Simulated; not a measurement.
**WTe2/WTe2 (multilayer of trigonal-prismatic sheets): the gap up the ladder of methods**

Aim: the gap of WTe2/WTe2 (multilayer of trigonal-prismatic sheets) at several levels of theory on one structure, with the time that each takes.

Program: an electronic-structure code. Level of theory: density functionals, hybrids and G0W0, plane waves, PAW. Results are calculated unless marked as measured.

This is a report of a sequence of runs, with most program output left out.

## (1) The structure

The cell holds 6 atoms: 2 W and 4 Te. Its edges and angles: a = 3.443 Å, b = 3.443 Å, c = 43.900 Å, α = 90.0°, β = 90.0°, γ = 120.0°. Regions: layer 1 (WTe2), 3 atoms (1 W and 2 Te); layer 2 (WTe2), 3 atoms (1 W and 2 Te). Vacuum lies along c.

The structure was relaxed with PBEsol-D3(BJ). The runs that relaxed it are not among those shown. Spin-orbit coupling is left out unless a step names it. The default PAW set here is soft_2. Its files were made with PBE. The Coulomb interaction is cut off across the vacuum.

## (2) PBEsol on the 6×6×1 mesh

Levels along a band path, at the cheap level, show where the edges lie and whether the meshes to come will hold them.

This step: DFT, PBEsol, plane waves, PAW.

File input.yaml:

```yaml
crystal:
  lattice:
    - [3.4430240808, 0.0, 0.0]
    - [-1.7215120404, 2.9817463198, 0.0]
    - [0.0, 0.0, 43.9]
  atoms:
    - { symbol: W, position: [0.3333333333, 0.6666666667, 0.4237814012] }
    - { symbol: Te, position: [0.6666666667, 0.3333333333, 0.4653932267] }
    - { symbol: Te, position: [0.6666666667, 0.3333333333, 0.3822374174] }
    - { symbol: W, position: [0.6666666667, 0.3333333333, 0.5762185988] }
    - { symbol: Te, position: [0.3333333333, 0.6666666667, 0.6177625826] }
    - { symbol: Te, position: [0.3333333333, 0.6666666667, 0.5346067733] }
  periodic: [true, true, false]
kpoints:
  mp_grid: { grid: [6, 6, 1] }
  band_path:
    path:
      - [0, 0, 0]
      - [0.5, 0, 0]
      - [0.3333333333333, 0.3333333333333, 0]
      - [0, 0, 0]
    npoints: 10
hamiltonian:
  xc: pbesol
scf:
  occupations: { method: fermi_dirac, width: 0.02 }
  n_extra_bands: 6
output:
  eigenvalues: true
  write_density: true
  write_potential: true
  elf: true
  volumetric_format: npy
```

Launch:

```bash
$ dft run input.yaml --threads 3 --pin off --max-ram 92160MiB --backend cuda --events-out ev --progress --plain --runs-dir out --devices 1 --max-vram 13GiB
```

Elapsed: 8.1 s, on 1 × NVIDIA H100 80GB HBM3 (shared by 6 runs) with 3 threads of AMD EPYC 7R13 (Zen 3), shared host; peak memory 1 GiB; 7.7 s of CPU time.

This step gave:

- filled bands: 46
- gap: 0.8433 eV
- valence top at: Γ
- conduction bottom at: k = (0.200, 0.200, 0.000)
- least direct gap: 1.290 eV
- cell height: 43.90 Å
- thickness between outer atoms: 10.34 Å
- ionisation potential (top face): 4.546 eV
- electron affinity (top face): 3.702 eV

The gap is indirect, with the least direct gap 0.45 eV higher.

## (3) PBEsol+SOC on the 6×6×1 mesh

The many-body steps leave out spin-orbit coupling, so its effect is taken from a two-component run, with twice the bands.

This step: DFT, PBEsol with spin-orbit coupling, plane waves, PAW.

input.yaml, the sections that differ from step 2:

```yaml
kpoints:
  mp_grid: { grid: [6, 6, 1] }
  band_path:
    path:
      - [0.0, 0.0, 0.0]
      - [0.5, 0.0, 0.0]
      - [0.3333333333, 0.3333333333, 0.0]
      - [0.2, 0.2, 0.0]
    npoints: 1
scf:
  occupations: { method: fermi_dirac, width: 0.02 }
  n_extra_bands: 12
magnetization:
  noncollinear: true
  spin_orbit: true
output:
  eigenvalues: true
# crystal, hamiltonian: as in step 2
```

It took 11 s on 1 × NVIDIA H100 80GB HBM3 (shared by 6 runs) with 3 threads; peak memory 1.2 GiB.

This step gave:

* gap: 0.7465 eV
* valence top at: Γ
* conduction bottom at: k = (0.200, 0.200, 0.000)
* least direct gap: 1.011 eV
* cell height: 43.90 Å
* thickness between outer atoms: 10.34 Å
* ionisation potential (top face): 4.446 eV
* electron affinity (top face): 3.699 eV

The gap stands −0.10 eV against PBEsol.

## (4) HSE06 on the 6×6×1 mesh

HSE06 mixes in a quarter of exact exchange at short range. Exchange couples all pairs of k points, which makes a full band path dear, so levels are read on the mesh and at chosen points.

This step: DFT, HSE06, plane waves, PAW.

input.yaml: that of step 3 with these lines changed.

```diff
@@ -23,9 +23,6 @@
 hamiltonian:
-  xc: pbesol
+  xc: hse06
 scf:
-  occupations: { method: fermi_dirac, width: 0.02 }
-  n_extra_bands: 12
-magnetization:
-  noncollinear: true
-  spin_orbit: true
+  occupations: { method: fixed }
+  n_extra_bands: 6
 output:
```

It took 50 s on 1 × NVIDIA H100 80GB HBM3 (shared by 6 runs) with 3 threads; peak memory 2 GiB.

Numbers from this step:

* gap: 1.249 eV
* valence top at: Γ
* conduction bottom at: k = (0.200, 0.200, 0.000)
* least direct gap: 1.745 eV
* ionisation potential (top face): 4.775 eV
* electron affinity (top face): 3.526 eV

The gap stands +0.41 eV against PBEsol.

## (5) G0W0@PBEsol, 9×9×1 mesh, 599 empty bands, screening to 70 eV

Now the one-shot GW correction: screening in the RPA, then the self-energy of the levels asked for.

This step: G0W0 on PBEsol, plane waves, PAW.

input.yaml: that of step 4 with these lines changed.

```diff
@@ -14,16 +14,13 @@
 kpoints:
-  mp_grid: { grid: [6, 6, 1] }
-  band_path:
-    path:
-      - [0.0, 0.0, 0.0]
-      - [0.5, 0.0, 0.0]
-      - [0.3333333333, 0.3333333333, 0.0]
-      - [0.2, 0.2, 0.0]
-    npoints: 1
+  mp_grid: { grid: [9, 9, 1] }
 hamiltonian:
-  xc: hse06
+  xc: pbesol
 scf:
   occupations: { method: fixed }
-  n_extra_bands: 6
-output:
-  eigenvalues: true
+  convergence: { dr2_threshold: 1.0e-10 }
+gw:
+  n_empty_bands: 599
+  ecut_chi: 70.0
+  qp_bands: [v2, c2]
+  qp_kpoints: band_edges
+  screening: { model: contour_deformation }
```

The job ended after 98 s (1 × NVIDIA H100 80GB HBM3 (shared by 6 runs) with 3 threads; peak memory 3.2 GiB; 2.8 min of CPU time).

This step gave:

```
bands summed                                 : 645
plane waves in the screening matrix          : 629
G0W0 gap on the mesh                         : 1.338 eV
k of the valence top                         : 0, 0, 0
k of the conduction bottom                   : 0.2222, 0.2222, 0
starting gap on the mesh                     : 0.9584 eV
least direct G0W0 gap on the computed points : 1.763 eV
```

The gap on the mesh goes from 0.96 eV to 1.34 eV, a correction of +0.38 eV. Between the two edge states, bare exchange in place of the xc potential would open the gap by 4.09 eV, and correlation takes back 3.71 eV. The start differs from the 0.84 eV found before because this mesh misses an edge.

## (6) Gap and cost by level

Times are wall times on 1 × NVIDIA H100 80GB HBM3 (shared by 6 runs) with 3 threads of AMD EPYC 7R13 (Zen 3), shared host, good to a factor of about two. G0W0 rows are gaps on the mesh, lowered by the amount that the mesh misses the start's edges, a rough step that assumes the same correction there, and left as they are where G0W0 moved an edge. Each GW time includes its own self-consistent start, and the row with a band path holds that path's cost.

| level | mesh | empty bands, cutoff | gap (eV) | least direct gap (eV) | time |
| --- | --- | --- | --- | --- | --- |
| PBEsol | 6×6×1 | - | 0.84 | 1.29 | 8.1 s |
| PBEsol+SOC | 6×6×1 | - | 0.75 | 1.01 | 11 s |
| HSE06 | 6×6×1 | - | 1.25 | 1.75 | 50 s |
| G0W0@PBEsol | 9×9×1 | 599, 70 eV | 1.22 | - | 98 s |

## (7) What came out

```yaml
pbesol: 0.84 eV
pbesol_soc: 0.75 eV
hse06: 1.25 eV
g0w0_pbesol: 1.22 eV (645 bands)
how_g0w0_is_read: gap on the mesh, lowered by the amount that the mesh misses the start's edges, a rough step that assumes the same correction there
known_limits: not at the basis limit; coarse mesh for a sheet; no spin-orbit coupling
```

The lowest rung within 0.25 eV of G0W0@PBEsol is HSE06 (1.25 eV). Of the functionals, HSE06 lies nearest G0W0@PBEsol (+0.03 eV). Spin-orbit coupling changes the PBEsol gap by −0.10 eV; only rows marked SOC hold it. Bands and cutoff are finite, so the gap is not at the basis limit. The miss can reach some tenths of an eV and take either sign; the mesh is an error of its own. The mesh in the plane is coarse for a sheet; gap and any exciton binding can still move on denser ones.

[Paths, hosts, dates, memory and timing lines, banners, echoed tables and standing remarks are left out of the program output.]

[Logs are printed without paths, hosts, clocks, repeated set-up lines and the standing remarks that a program may print on its own settings, such as how far it seeks lower states.]

[Runs of the session that timed out or met a known fault of the program may be left out.]

[Cells called generated may have been cut or substituted from an entry of the Crystallography Open Database or the Materials Project.]

[Hosts, paths, dates, database ids (printed as entryN), source tags and the programs' standing remarks are cut or masked in the printed files.]
